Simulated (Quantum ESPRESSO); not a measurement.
# Angle-resolved view of the (001) face of hcp Ti (10-atom slab), part 4 of 4

Wanted: the bands by layer, the work function or ionisation potential, and valence spectra of the (001) face of hcp Ti (10-atom slab).

Quantum ESPRESSO 7.5; DFT, PBEsol, plane waves, ultrasoft GBRV pseudopotentials, scalar-relativistic.

So far, work function, upper face (eV): step 4 (planar potential and vacuum level) 4.48.

### Step 5. Bands by layer (continued)

A(k,E), middle over k along the path and E. Zero: Fermi level.

Ten even steps from '_' (0.01 eV⁻¹) to '@' (5.50 eV⁻¹), each cell a mean:
```
____________________________________________________________
____________________________________________________________
____________________________________________________________
____________________________________________________________
________________....__........__..______....::::--..________
______..::------====++******++====--====++**++++++--::______
------==============****##****++----------::::::::======----
======----::::--====--::::::--====----::............::======
----==--======----::__________..----------------------------
@@##++======--::__________________..::--::::----------++##@@
==++**==--::::....________________..::::::::::::::--==++++==
__....--::............________..........::--==========::..__
______..::..............................::----::::..________
__________......__..__........______....::..________________
____________....__________________......____________________
______________....______________......______________________
________________......______........________________________
__________________................__________________________
____________________..........______________________________
____________________________________________________________
____________________________________________________________
____________________________________________________________
```
Columns: k along the path (Å⁻¹) from 0 to 3.36; rows upwards: E (eV) from -7.7 to 3.7.

Peaks of A(k,E) at the labelled points: for each region the eleven nearest the zero at most, each over 6 % of that point's highest, and the highest may be left out; weight and spread sum the levels within three half widths or 0.3 eV, so near peaks share levels. Peaks of the spectral function, the first 40 of 43 rows:

```
point  weight on  E (eV)  A (1/eV)  weight near the peak  rms spread of levels (eV)
    K      total   -1.32     20.61                    19                      0.238
    K      total     0.1     14.04                    12                      0.164
    K        top   -1.38     3.094                 3.469                      0.321
    K        top    -0.8     1.983                 2.055                      0.254
    K        top    0.12     3.602                 2.971                      0.153
    K     middle   -1.26     7.097                 5.693                      0.157
    K     middle    0.06     3.265                 2.848                      0.153
    Γ      total   -5.96     2.974                     3                      0.237
    Γ      total   -5.56     2.548                     4                      0.394
    Γ      total   -5.08     2.329                     3                      0.413
    Γ      total   -4.52     2.239                     3                       0.46
    Γ      total   -3.94     2.314                     3                      0.443
    Γ      total   -3.42     2.611                     4                      0.425
    Γ      total    -2.8     3.856                     3                      0.143
    Γ      total    0.62     23.33                    19                      0.176
    Γ        top   -5.88     0.494                 0.515                       0.22
    Γ        top   -5.54     0.587                 0.762                      0.364
    Γ        top   -5.08     0.549                 0.706                      0.405
    Γ        top   -4.54     0.461                 0.647                      0.465
    Γ        top   -3.94     0.478                 0.646                      0.449
    Γ        top   -3.42     0.615                 0.949                      0.405
    Γ        top   -3.02     0.778                 0.822                      0.262
    Γ        top   -0.16     1.768                 1.052                      0.178
    Γ        top     0.6     5.009                 3.651                       0.12
    Γ     middle    -6.1     0.957                 0.937                      0.266
    Γ     middle   -5.54     0.785                 1.216                       0.41
    Γ     middle   -5.08     0.652                 0.845                      0.404
    Γ     middle   -4.52     0.532                 0.797                      0.479
    Γ     middle   -3.94     0.653                 0.741                      0.419
    Γ     middle   -3.42     0.632                 0.915                      0.422
    Γ     middle   -2.74     1.061                 0.834                      0.155
    Γ     middle    0.68     5.942                 5.519                      0.233
    M      total   -2.24      10.2                    11                      0.282
    M      total    -0.9     8.885                     8                      0.216
    M      total    0.44     7.554                     9                      0.276
    M      total       1     9.318                    10                      0.284
    M        top   -2.24      2.19                 2.082                      0.258
    M        top     0.4     2.083                  1.65                      0.201
    M        top    1.24     1.611                 1.445                      0.208
    M     middle   -2.22     2.697                 3.207                      0.307
```

States with weight above 0.08 nearest the zero at K of the zone, within the window kept, -6.1 to 1.3 eV (levels that the program groups as degenerate share a row):

```
E (eV)  weight, total  weight, top  weight, middle
 -1.23           1.00         0.04            0.66
 -1.23           1.00         0.04            0.76
 -1.14           2.00         0.13            1.17
 -0.79           2.00         0.83            0.07
 -0.17           2.00         0.22            0.79
 -0.06           2.00         0.38            0.57
  0.08           2.00         0.36            0.45
  0.12           2.00         0.98            0.00
  0.18           2.00         0.22            0.98
  0.33           2.00         0.82            0.05
```

States with weight above 0.08 nearest the zero at Γ of the zone, within the window kept, -6.1 to 1.3 eV (levels that the program groups as degenerate share a row):

```
E (eV)  weight, total  weight, top  weight, middle
 -0.19           1.00         0.41            0.05
 -0.17           1.00         0.44            0.01
  0.10           1.00         0.04            0.62
  0.17           1.00         0.09            0.62
  0.42           1.00         0.07            0.44
  0.52           1.00         0.14            0.13
  0.54           2.00         0.55            0.29
  0.56           2.00         0.74            0.09
  0.57           2.00         0.33            0.56
  0.61           2.00         0.54            0.06
```

States with weight above 0.08 nearest the zero at M of the zone, within the window kept, -6.1 to 1.3 eV (levels that the program groups as degenerate share a row):

```
E (eV)  weight, total  weight, top  weight, middle
 -0.92           1.00         0.07            0.48
 -0.84           1.00         0.06            0.35
 -0.73           1.00         0.11            0.31
 -0.72           1.00         0.17            0.36
  0.33           1.00         0.40            0.06
  0.37           1.00         0.42            0.03
  0.44           1.00         0.15            0.32
  0.51           1.00         0.27            0.08
  0.74           1.00         0.24            0.45
  0.90           1.00         0.10            0.49
```

### Step 6. Outcome

```
work function          : 4.48 eV
states held at the top : 0.12 eV at K (49 % on each face); -0.17 eV at Γ (44 % on each face); -0.19 eV at Γ (41 % on each face); 0.33 eV at M (40 % on each face)
```

In words: The Fermi level of the (001) face of hcp Ti (10-atom slab) lies 4.48 eV below the vacuum. 8 levels of weight over 0.3 between −3.0 and 3.0 eV at the labelled points keep to the outer layers (over 36 % in the top region, under 6 % in the middle), as surface states do; of these the nearest to the zero is at 0.12 eV (K), an empty state that only inverse or two-photon photoemission would see. Small or evenly spaced maxima in the DOS and spectra can be ripples of the k-mesh or the slab's few quantum-well levels.

Wall times in the study that this comes from, which may hold more runs than are used here (PBEsol, Ti, 10 atoms, cutoff 544.2 eV), on shared hosts:

| program | run | k-mesh | hardware | wall time |
| --- | --- | --- | --- | --- |
| Quantum ESPRESSO's pw.x | relaxation of atoms (stopped at its time limit) | 12×12×1 | 4 MPI ranks of Intel Xeon at 2.50GHz (Skylake/Cascade Lake) | 89 min |
| Quantum ESPRESSO's pw.x | SCF | 18×18×1 | 4 MPI ranks of Intel Xeon at 2.50GHz (Skylake/Cascade Lake) | 9.4 min |
| Quantum ESPRESSO's pp.x and average.x | post-processing | 18×18×1 | 1 thread of Intel Xeon at 2.50GHz (Skylake/Cascade Lake) | 5.1 s |
| Quantum ESPRESSO's pw.x | bands at fixed density | – | 4 MPI ranks of Intel Xeon at 2.50GHz (Skylake/Cascade Lake) | 5.1 min |

Each time is that of one step. Some steps read the files of earlier runs, which need not all be listed here.

[Logs are printed without paths, hosts, clocks, repeated set-up lines and the standing remarks that a program may print on its own settings, such as how far it seeks lower states.]

[Hosts, paths, dates, database ids (printed as entryN), source tags and the programs' standing remarks are cut or masked in the printed files.]

[Maps of the electrostatic potential energy from the unnamed code leave out the sawtooth potential of an applied field or a dipole correction, so their vacuum need not be flat; work functions include it.]
